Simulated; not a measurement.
# (CH2)6 chain with amine ends, between Au (111) faces with adatoms

Wanted: the relaxed junction, T(E), conductance and thermopower.

Main program and level: unnamed code; DFT PBE, plane waves, PAW; relaxation of a junction, electrodes held but for their tips, in the first sound run; inputs show where later runs differ.

## Step 1: The starting structure

The cell holds 71 atoms: 47 Au, 2 N, 6 C and 16 H. Its edges and angles: a = 8.825 Å, b = 8.825 Å, c = 24.699 Å, α = 90.0°, β = 90.0°, γ = 60.0°. Electrodes: Au (111) 3x3 face with an adatom; the apex atoms were set 10.624 Å apart; the free molecule is NCCCCCCN. Regions: lower lead, 28 atoms (28 Au); bridge, 24 atoms (2 N, 6 C and 16 H); upper lead, 19 atoms (19 Au). The structure is stacked along c, and the current runs across the ab planes.

## Step 2: Relaxation of the scattering region

The bridge and the electrodes' tips relax, while 45 atoms stay at the lead's spacing, so that the ends still repeat as a lead. A lower cutoff serves here, since only the geometry is wanted.

File input.yaml:

```yaml
crystal:
  lattice:
    - [8.8246926292, 0.0, 0.0]
    - [4.4123463146, 7.6424079975, 0.0]
    - [0.0, 0.0, 24.6986880056]
  atoms:
    - { symbol: Au, position: [0.833333333, 0.833333333, 0.0] }
    - { symbol: Au, position: [0.833333333, 0.166666667, 0.0] }
    - { symbol: Au, position: [0.833333333, 0.5, 0.0] }
    - { symbol: Au, position: [0.166666667, 0.833333333, 0.0] }
    - { symbol: Au, position: [0.166666667, 0.166666667, 0.0] }
    - { symbol: Au, position: [0.166666667, 0.5, 0.0] }
    - { symbol: Au, position: [0.5, 0.833333333, 0.0] }
    - { symbol: Au, position: [0.5, 0.166666667, 0.0] }
    - { symbol: Au, position: [0.5, 0.5, 0.0] }
    - { symbol: Au, position: [0.944444444, 0.944444444, 0.097243105] }
    - { symbol: Au, position: [0.944444444, 0.277777778, 0.097243105] }
    - { symbol: Au, position: [0.944444444, 0.611111111, 0.097243105] }
    - { symbol: Au, position: [0.277777778, 0.944444444, 0.097243105] }
    - { symbol: Au, position: [0.277777778, 0.277777778, 0.097243105] }
    - { symbol: Au, position: [0.277777778, 0.611111111, 0.097243105] }
    - { symbol: Au, position: [0.611111111, 0.944444444, 0.097243105] }
    - { symbol: Au, position: [0.611111111, 0.277777778, 0.097243105] }
    - { symbol: Au, position: [0.611111111, 0.611111111, 0.097243105] }
    - { symbol: Au, position: [0.055555556, 0.055555556, 0.194486211] }
    - { symbol: Au, position: [0.055555556, 0.388888889, 0.194486211] }
    - { symbol: Au, position: [0.055555556, 0.722222222, 0.194486211] }
    - { symbol: Au, position: [0.388888889, 0.055555556, 0.194486211] }
    - { symbol: Au, position: [0.388888889, 0.388888889, 0.194486211] }
    - { symbol: Au, position: [0.388888889, 0.722222222, 0.194486211] }
    - { symbol: Au, position: [0.722222222, 0.055555556, 0.194486211] }
    - { symbol: Au, position: [0.722222222, 0.388888889, 0.194486211] }
    - { symbol: Au, position: [0.722222222, 0.722222222, 0.194486211] }
    - { symbol: Au, position: [0.5, 0.5, 0.284922299] }
    - { symbol: "N", position: [0.691953578, 0.380724835, 0.351591851] }
    - { symbol: C, position: [0.609167581, 0.473404726, 0.40155788] }
    - { symbol: C, position: [0.735089468, 0.398145965, 0.449433448] }
    - { symbol: C, position: [0.648604624, 0.495075163, 0.501911796] }
    - { symbol: C, position: [0.774297923, 0.420283289, 0.549923444] }
    - { symbol: C, position: [0.687678778, 0.517059469, 0.602412531] }
    - { symbol: C, position: [0.813535636, 0.442047131, 0.650276142] }
    - { symbol: "N", position: [0.727982779, 0.535026344, 0.699889393] }
    - { symbol: H, position: [0.732809234, 0.251036156, 0.356057731] }
    - { symbol: H, position: [0.802102135, 0.387756712, 0.344565025] }
    - { symbol: H, position: [0.492034904, 0.463486944, 0.40893807] }
    - { symbol: H, position: [0.566354837, 0.612364603, 0.396339682] }
    - { symbol: H, position: [0.852390544, 0.407750547, 0.441576957] }
    - { symbol: H, position: [0.778154479, 0.258736303, 0.454171949] }
    - { symbol: H, position: [0.531520238, 0.485307055, 0.509903464] }
    - { symbol: H, position: [0.605516847, 0.634463791, 0.497276073] }
    - { symbol: H, position: [0.817534341, 0.280851399, 0.554527026] }
    - { symbol: H, position: [0.891295003, 0.430230405, 0.541958076] }
    - { symbol: H, position: [0.644238457, 0.65656103, 0.597664133] }
    - { symbol: H, position: [0.570564982, 0.507101532, 0.610269813] }
    - { symbol: H, position: [0.930014706, 0.453274121, 0.643034897] }
    - { symbol: H, position: [0.856542102, 0.303016732, 0.655376674] }
    - { symbol: H, position: [0.690868976, 0.664008614, 0.696082362] }
    - { symbol: H, position: [0.815320234, 0.48796, 0.731050554] }
    - { symbol: Au, position: [0.5, 0.5, 0.715077701] }
    - { symbol: Au, position: [0.277777778, 0.277777778, 0.805513789] }
    - { symbol: Au, position: [0.277777778, 0.611111111, 0.805513789] }
    - { symbol: Au, position: [0.277777778, 0.944444444, 0.805513789] }
    - { symbol: Au, position: [0.611111111, 0.277777778, 0.805513789] }
    - { symbol: Au, position: [0.611111111, 0.611111111, 0.805513789] }
    - { symbol: Au, position: [0.611111111, 0.944444444, 0.805513789] }
    - { symbol: Au, position: [0.944444444, 0.277777778, 0.805513789] }
    - { symbol: Au, position: [0.944444444, 0.611111111, 0.805513789] }
    - { symbol: Au, position: [0.944444444, 0.944444444, 0.805513789] }
    - { symbol: Au, position: [0.388888889, 0.388888889, 0.902756895] }
    - { symbol: Au, position: [0.388888889, 0.722222222, 0.902756895] }
    - { symbol: Au, position: [0.388888889, 0.055555556, 0.902756895] }
    - { symbol: Au, position: [0.722222222, 0.388888889, 0.902756895] }
    - { symbol: Au, position: [0.722222222, 0.722222222, 0.902756895] }
    - { symbol: Au, position: [0.722222222, 0.055555556, 0.902756895] }
    - { symbol: Au, position: [0.055555556, 0.388888889, 0.902756895] }
    - { symbol: Au, position: [0.055555556, 0.722222222, 0.902756895] }
    - { symbol: Au, position: [0.055555556, 0.055555556, 0.902756895] }
kpoints:
  mp_grid: { grid: [2, 2, 1] }
scf:
  occupations: { method: fermi_dirac, width: 0.1 }
hamiltonian:
  xc: pbe
relax:
  constraints:
    - { sites: [0, 1, 2, 3, 4, 5, 6, 7, 8, 9, 10, 11, 12, 13, 14, 15, 16, 17, 18, 19, 20, 21, 22, 23, 24, 25, 26, 53, 54, 55, 56, 57, 58, 59, 60, 61, 62, 63, 64, 65, 66, 67, 68, 69, 70] }
  f_tol: 0.06
  max_steps: 35
basis:
  ecutwfc: "350 eV"
```

The run is started by

```console
$ dft run input.yaml --threads 16 --pin off --max-ram 32768MiB --backend cpu --events-out ev --progress --plain --runs-dir out
```

Numbers of over 12 decimals in the logs are rounded to 6 here.

Output:

```text
Warning: basis.ecutwfc = 350 eV is below the records' recommended 420 eV, and the density's cutoff is lower with it unless basis.ecutrho_ratio is high enough to keep the records' density cutoff: compare with a run at a higher cutoff
Engine: dft, aarch64-unknown-linux-gnu
Pseudopotentials: kind: paw
Pseudopotential: Au, paw, valence charge 19, recommended cutoff 420 eV (normal), Au.paw
Pseudopotential: N, paw, valence charge 5, recommended cutoff 420 eV (normal), N.paw
Pseudopotential: C, paw, valence charge 4, recommended cutoff 420 eV (normal), C.paw
Pseudopotential: H, paw, valence charge 1, recommended cutoff 420 eV (normal), H.paw
Functional definition: PBE
  parameter kappa = 0.804
  parameter beta = 0.066725
  exchange = pbe_x(kappa = kappa, mu = beta*pi^2/3)
  correlation = pbe_c(beta = beta)
Crystal: 71 atoms, lattice volume = 1665.726 Å³
Basis set: ecut = 350 eV, 24873 PW (Γ), exchange–correlation on 108×108×320 points (8 copies of the dense FFT grid, shifted against one another)
Bands: 566, of which v1, the nominal top of the filled ones, is band 472 counted from 1 (471 counted from 0)
Symmetry: 1 space group operations
Space group: P1 (ITA 1), of the structure as read, at distance tolerance 1.2e-4 Å
k-points: 4
Non-local potential: Au, projectors of the file, l = 0: 3, l = 1: 2, l = 2: 2, l = 3: 1
Non-local potential: N, projectors of the file, l = 0: 2, l = 1: 2, l = 2: 1
Non-local potential: C, projectors of the file, l = 0: 2, l = 1: 2, l = 2: 1
Non-local potential: H, projectors of the file, l = 0: 2, l = 1: 1
PAW form: soft (Blöchl's): semilocal exchange-correlation on the pseudo side does not see the compensation charge
PAW one-centre angular grid: Au, 590 points (default); XC on 64 Gauss nodes
PAW one-centre angular grid: N, 110 points (default); XC on 64 Gauss nodes
PAW one-centre angular grid: C, 110 points (default); XC on 64 Gauss nodes
PAW one-centre angular grid: H, 110 points (default); XC on 64 Gauss nodes
Initial density: superposition of atomic densities (neutral atoms: chi_scale 0, normalization atom), corrected by the library's trained network
Initial wavefunctions: pseudopotential atomic-orbital guess
Functional: x = pbe(κ = 0.804, μ = 0.219515), c = pbe(β = 0.066725)
SCF iter   1: F=—  HF=-620540.709013 eV  |F-HF|=—  |Δ(HF+E_count)|=         —  Δρ=4.18e-3  dr2=3.66e0  ethr=1.77e-3  ⟨swp⟩=5.0  Hψ=7939  notcnv=0  defer=243
preconditioner: auto → LDOS  [metal: Δε(μ)=0.033 eV  Ē_g=8.886 eV  σ=0.100 eV  W_gap=0.08  n_scr=438 (ndim 8)  ℏωp=21.7 eV  f_vac=0.383  D(μ)=32.59/eV (n_scr^D=188)  β→1.0]
SCF iter   2: F=—  HF=-620540.612208 eV  |F-HF|=—  |Δ(HF+E_count)|=   9.68e-2  Δρ=2.65e-3  dr2=2.68e-1  ethr=3.88e-4  ⟨swp⟩=2.0  Hψ=3813  notcnv=0  defer=268
SCF iter   3: F=—  HF=-620540.606282 eV  |F-HF|=—  |Δ(HF+E_count)|=   5.93e-3  Δρ=1.97e-3  dr2=1.89e-1  ethr=2.85e-5  ⟨swp⟩=2.5  Hψ=3418  notcnv=0  defer=268
SCF iter   4: F=—  HF=-620540.573200 eV  |F-HF|=—  |Δ(HF+E_count)|=   3.31e-2  Δρ=3.08e-4  dr2=1.04e-2  ethr=2.01e-5  ⟨swp⟩=2.0  Hψ=3390  notcnv=0  defer=266
SCF iter   5: F=—  HF=-620540.574680 eV  |F-HF|=—  |Δ(HF+E_count)|=   1.48e-3  Δρ=1.32e-4  dr2=1.32e-3  ethr=1.11e-6  ⟨swp⟩=2.0  Hψ=3307  notcnv=0  defer=265
SCF iter   6: F=—  HF=-620540.574660 eV  |F-HF|=—  |Δ(HF+E_count)|=   1.96e-5  Δρ=5.55e-5  dr2=2.16e-4  ethr=1.40e-7  ⟨swp⟩=2.0  Hψ=3139  notcnv=0  defer=265
SCF iter   7: F=-620540.574617 eV  HF=-620540.574638 eV  |F-HF|=2.03e-5  |Δ(HF+E_count)|=   2.27e-5  Δρ=2.23e-5  dr2=2.48e-5  ethr=9.54e-9  ⟨swp⟩=2.2  Hψ=7207  notcnv=0
SCF 1 converged in 7 iterations: F = -620540.574617 eV  dr2 = 2.48e-5
  greatest PAW one-centre occupation: 1.001 electrons in one spin orbital (limit 2), on the Au atom at site 23 (counted from 0), in its partial waves of l = 0
relax step   1: F+E_penalty+E_count = -620540.57461748 eV  Δ(F+E_penalty+E_count) = +0.000e0 eV  max|allowed force component| = 1.592e0 eV/Å  Δτ_max = 0.0000 Å  (7 SCF iters, dr2 threshold 9.00e-5 eV, accepted)
Initial density: handed on by an earlier stage of this run
Initial wavefunctions: those handed on with the density
iter 1 solved again at ethr=3.86e-5 eV; its pass at ethr=3.10e-3 eV (dr2=3.64e-1 eV) is discarded
SCF iter   1: F=—  HF=-620540.966954 eV  |F-HF|=—  |Δ(HF+E_count)|=         —  Δρ=6.49e-3  dr2=3.52e-1  ethr=3.86e-5  ⟨swp⟩=2.0  Hψ=8240  notcnv=0  defer=269
preconditioner: auto → LDOS  [metal: Δε(μ)=0.042 eV  Ē_g=8.865 eV  σ=0.100 eV  W_gap=0.10  n_scr=438 (ndim 8)  ℏωp=21.7 eV  f_vac=0.383  D(μ)=31.71/eV (n_scr^D=188)  β→1.0]
SCF iter   2: F=—  HF=-620540.929996 eV  |F-HF|=—  |Δ(HF+E_count)|=   3.70e-2  Δρ=2.04e-3  dr2=8.38e-2  ethr=3.74e-5  ⟨swp⟩=3.0  Hψ=4101  notcnv=0  defer=269
SCF iter   3: F=—  HF=-620540.908841 eV  |F-HF|=—  |Δ(HF+E_count)|=   2.12e-2  Δρ=8.38e-4  dr2=1.64e-2  ethr=8.88e-6  ⟨swp⟩=3.0  Hψ=4292  notcnv=0  defer=269
SCF iter   4: F=—  HF=-620540.904426 eV  |F-HF|=—  |Δ(HF+E_count)|=   4.41e-3  Δρ=1.68e-4  dr2=8.63e-4  ethr=1.73e-6  ⟨swp⟩=2.8  Hψ=3352  notcnv=0  defer=269
SCF iter   5: F=—  HF=-620540.904293 eV  |F-HF|=—  |Δ(HF+E_count)|=   1.33e-4  Δρ=4.99e-5  dr2=1.56e-4  ethr=9.15e-8  ⟨swp⟩=3.0  Hψ=3935  notcnv=0  defer=269
SCF iter   6: F=-620540.904253 eV  HF=-620540.904278 eV  |F-HF|=2.53e-5  |Δ(HF+E_count)|=   1.52e-5  Δρ=1.94e-5  dr2=2.96e-5  ethr=1.06e-8  ⟨swp⟩=2.0  Hψ=7250  notcnv=0
SCF 2 converged in 6 iterations: F = -620540.904253 eV  dr2 = 2.96e-5
  greatest PAW one-centre occupation: 1.001 electrons in one spin orbital (limit 2), on the Au atom at site 54 (counted from 0), in its partial waves of l = 0
relax step   2: F+E_penalty+E_count = -620540.90425252 eV  Δ(F+E_penalty+E_count) = -3.296e-1 eV  max|allowed force component| = 6.737e-1 eV/Å  Δτ_max = 0.1925 Å  (6 SCF iters, dr2 threshold 1.00e-4 eV, accepted)
SCF iter   1: F=—  HF=-620541.531494 eV  |F-HF|=—  |Δ(HF+E_count)|=         —  Δρ=1.53e-2  dr2=1.84e0  ethr=1.51e-3  ⟨swp⟩=4.0  Hψ=6073  notcnv=0  defer=139
preconditioner: auto → LDOS  [metal: Δε(μ)=0.035 eV  Ē_g=8.867 eV  σ=0.100 eV  W_gap=0.09  n_scr=438 (ndim 8)  ℏωp=21.7 eV  f_vac=0.383  D(μ)=31.71/eV (n_scr^D=188)  β→1.0]
SCF iter   2: F=—  HF=-620541.245649 eV  |F-HF|=—  |Δ(HF+E_count)|=   2.86e-1  Δρ=4.65e-3  dr2=4.30e-1  ethr=1.95e-4  ⟨swp⟩=3.0  Hψ=4123  notcnv=0  defer=249
SCF iter   3: F=—  HF=-620541.104006 eV  |F-HF|=—  |Δ(HF+E_count)|=   1.42e-1  Δρ=1.68e-3  dr2=5.94e-2  ethr=4.56e-5  ⟨swp⟩=3.0  Hψ=3615  notcnv=0  defer=249
SCF iter   4: F=—  HF=-620541.085437 eV  |F-HF|=—  |Δ(HF+E_count)|=   1.86e-2  Δρ=2.95e-4  dr2=1.64e-3  ethr=6.29e-6  ⟨swp⟩=3.0  Hψ=3392  notcnv=0  defer=249
[...]
E_closure    = 0.000000  (closes the sum)
  Σ components = -620541.475660   (vs F -620541.475660, Δ=0.00e0)
--- Forces (eV/Å), atoms counted from 1 ---
  atom   1  Au     0.00952484    -0.01391260    -0.03925334
  atom   2  Au     0.00626214    -0.01028790    -0.00094756
  atom   3  Au     0.01057291     0.00604196    -0.00235062
  atom   4  Au    -0.00824291     0.01232926     0.00227605
  atom   5  Au     0.00705963    -0.01403423     0.03650413
  atom   6  Au    -0.00938366     0.00952330     0.01601022
  atom   7  Au    -0.00267704     0.01480340    -0.01427256
  atom   8  Au    -0.01120798    -0.00412864     0.00061587
  atom   9  Au     0.00184862    -0.00669969     0.00401750
  atom  10  Au    -0.00194536    -0.00314225    -0.24609754
  atom  11  Au    -0.06694621     0.03436891    -0.19038190
  atom  12  Au    -0.01047615     0.01785771    -0.22727639
  atom  13  Au    -0.00334999    -0.12938538    -0.13291925
  atom  14  Au     0.07292771     0.04499726    -0.18896621
  atom  15  Au     0.02048525    -0.00010632    -0.33411611
  atom  16  Au     0.00670915    -0.02189364    -0.24906497
  atom  17  Au    -0.00316416     0.01845578    -0.29774585
  atom  18  Au    -0.01242765     0.01226791    -0.33757028
  atom  19  Au    -0.03290066     0.04836429     0.13706737
  atom  20  Au    -0.00514973    -0.01252916     0.17225518
  atom  21  Au    -0.07986174     0.04065799     0.18437088
  atom  22  Au     0.03030612     0.04027022     0.14017843
  atom  23  Au    -0.44536713    -0.23856436    -0.02610295
  atom  24  Au    -0.00495086     0.43226365     0.24417829
  atom  25  Au     0.00256758    -0.12169218     0.18179138
  atom  26  Au     0.40377891    -0.21112958     0.06169783
  atom  27  Au     0.08713197     0.04084698     0.18517804
  atom  28  Au     0.00014156    -0.00522189    -0.00941486
  atom  29  N      0.00365939     0.01099722    -0.02313960
  atom  30  C      0.00019061    -0.01578392     0.02991371
  atom  31  C     -0.00926747     0.01703573     0.00247865
  atom  32  C      0.00069770    -0.00013182     0.00804280
  atom  33  C      0.00060792    -0.00802971    -0.01313839
  atom  34  C      0.00755406    -0.00328895     0.00711621
  atom  35  C     -0.01336487     0.00897251    -0.01124301
  atom  36  N      0.01168501    -0.00173694     0.00124787
  atom  37  H     -0.00041142    -0.00295338     0.00257378
  atom  38  H      0.00055606    -0.00311192     0.00217278
  atom  39  H      0.00028694     0.00212447     0.00018366
  atom  40  H      0.00181459     0.00032219    -0.00080865
[...]
atom  60  Au     0.12017286    -0.07274045    -0.18439651
  atom  61  Au    -0.05062796    -0.00706185    -0.14019176
  atom  62  Au    -0.02229878     0.05242798    -0.14028627
  atom  63  Au    -0.00355658     0.01906015     0.33188142
  atom  64  Au    -0.01336309    -0.01891651     0.32846136
  atom  65  Au    -0.01219501     0.01882147     0.22694043
  atom  66  Au    -0.01607110     0.01203100     0.30068868
  atom  67  Au    -0.07443982    -0.04060931     0.18793052
  atom  68  Au     0.00413582     0.07530527     0.19070565
  atom  69  Au     0.01566274    -0.01761465     0.25595689
  atom  70  Au     0.11229057    -0.06013979     0.13326476
  atom  71  Au     0.00525226     0.00005767     0.25543213
  max |Σ_I F_I| component: 1.23e-4 eV/Å
--- Relaxed structure (29 steps of the walk, 29 accepted, 0 SCFs on fresh bases) ---
  F+E_penalty+E_count = -620541.47565964 eV   max|allowed force component| = 4.327e-2 eV/Å
  atoms:
    - { symbol: Au, position: [0.833333, 0.833333, 0.0] }
    - { symbol: Au, position: [0.833333, 0.166667, 0.0] }
    - { symbol: Au, position: [0.833333, 0.5, 0.0] }
    - { symbol: Au, position: [0.166666667, 0.833333, 0.0] }
    - { symbol: Au, position: [0.166666667, 0.166667, 0.0] }
    - { symbol: Au, position: [0.166666667, 0.5, 0.0] }
    - { symbol: Au, position: [0.500000, 0.833333, 0.0] }
    - { symbol: Au, position: [0.5, 0.166667, 0.0] }
    - { symbol: Au, position: [0.5, 0.5, 0.0] }
    - { symbol: Au, position: [0.944444, 0.944444, 0.097243105] }
    - { symbol: Au, position: [0.944444, 0.277778, 0.097243105] }
    - { symbol: Au, position: [0.944444, 0.611111, 0.097243105] }
    - { symbol: Au, position: [0.277778, 0.944444, 0.097243105] }
    - { symbol: Au, position: [0.277777778, 0.277778, 0.097243105] }
    - { symbol: Au, position: [0.277777778, 0.611111, 0.097243105] }
    - { symbol: Au, position: [0.611111111, 0.944444, 0.097243105] }
    - { symbol: Au, position: [0.611111111, 0.277778, 0.097243105] }
    - { symbol: Au, position: [0.611111111, 0.611111, 0.097243105] }
    - { symbol: Au, position: [0.055556, 0.055555556, 0.194486211] }
    - { symbol: Au, position: [0.055556, 0.388889, 0.194486211] }
    - { symbol: Au, position: [0.055556, 0.722222, 0.194486211] }
    - { symbol: Au, position: [0.388888889, 0.055555556, 0.194486211] }
    - { symbol: Au, position: [0.388888889, 0.388889, 0.194486211] }
    - { symbol: Au, position: [0.388889, 0.722222, 0.194486211] }
    - { symbol: Au, position: [0.722222, 0.055555556, 0.194486211] }
    - { symbol: Au, position: [0.722222, 0.388889, 0.194486211] }
    - { symbol: Au, position: [0.722222, 0.722222, 0.194486211] }
    - { symbol: Au, position: [0.488634, 0.516590, 0.281033] }
    - { symbol: N, position: [0.594339, 0.301705, 0.342958] }
    - { symbol: C, position: [0.504615, 0.330685, 0.395547] }
    - { symbol: C, position: [0.613915, 0.196245, 0.438772] }
    - { symbol: C, position: [0.537567, 0.257089, 0.495528] }
    - { symbol: C, position: [0.672473, 0.176590, 0.541344] }
    - { symbol: C, position: [0.625526, 0.301584, 0.589259] }
    - { symbol: C, position: [0.770450, 0.244218, 0.631174] }
    - { symbol: N, position: [0.732859, 0.392125, 0.667370] }
    - { symbol: H, position: [0.598137, 0.199358, 0.322114] }
    - { symbol: H, position: [0.721886, 0.270026, 0.348414] }
    - { symbol: H, position: [0.379577, 0.335037, 0.388240] }
    - { symbol: H, position: [0.472305, 0.461729, 0.409758] }
    - { symbol: H, position: [0.746452, 0.180058, 0.437951] }
    - { symbol: H, position: [0.630186, 0.067067, 0.428969] }
    - { symbol: H, position: [0.426837, 0.234753, 0.502491] }
    - { symbol: H, position: [0.481389, 0.400522, 0.497113] }
    - { symbol: H, position: [0.688330, 0.049878, 0.554445] }
    - { symbol: H, position: [0.801603, 0.147828, 0.525705] }
    - { symbol: H, position: [0.596280, 0.430676, 0.573310] }
    - { symbol: H, position: [0.504464, 0.323336, 0.609374] }
    - { symbol: H, position: [0.898103, 0.196230, 0.610833] }
    - { symbol: H, position: [0.780785, 0.136899, 0.656533] }
    - { symbol: H, position: [0.739264, 0.489270, 0.646645] }
    - { symbol: H, position: [0.823381, 0.353345, 0.698181] }
    - { symbol: Au, position: [0.486334, 0.508811, 0.718880] }
    - { symbol: Au, position: [0.277777778, 0.277778, 0.805513789] }
    - { symbol: Au, position: [0.277777778, 0.611111, 0.805513789] }
    - { symbol: Au, position: [0.277778, 0.944444, 0.805513789] }
    - { symbol: Au, position: [0.611111111, 0.277778, 0.805513789] }
    - { symbol: Au, position: [0.611111111, 0.611111, 0.805513789] }
    - { symbol: Au, position: [0.611111111, 0.944444, 0.805513789] }
    - { symbol: Au, position: [0.944444, 0.277778, 0.805513789] }
    - { symbol: Au, position: [0.944444, 0.611111, 0.805513789] }
    - { symbol: Au, position: [0.944444, 0.944444, 0.805513789] }
    - { symbol: Au, position: [0.388888889, 0.388889, 0.902756895] }
    - { symbol: Au, position: [0.388889, 0.722222, 0.902756895] }
    - { symbol: Au, position: [0.388888889, 0.055555556, 0.902756895] }
    - { symbol: Au, position: [0.722222, 0.388889, 0.902756895] }
    - { symbol: Au, position: [0.722222, 0.722222, 0.902756895] }
    - { symbol: Au, position: [0.722222, 0.055555556, 0.902756895] }
    - { symbol: Au, position: [0.055556, 0.388889, 0.902756895] }
    - { symbol: Au, position: [0.055556, 0.722222, 0.902756895] }
    - { symbol: Au, position: [0.055556, 0.055555556, 0.902756895] }
[key lines of the parts left out:]
SCF converged after 8 iterations
Free energy (F): -620541.475660 eV
Fermi energy:    8.559147 eV
```

Elapsed: 32 min, on 16 threads of Arm Neoverse N1, shared host; peak memory 11 GiB.

This run has no spin polarisation although its electron count is odd.

[end of part 1 of 3]

[Logs are printed without paths, hosts, clocks, repeated set-up lines and the standing remarks that a program may print on its own settings, such as how far it seeks lower states.]

[Hosts, paths, dates, database ids (printed as entryN), source tags and the programs' standing remarks are cut or masked in the printed files.]
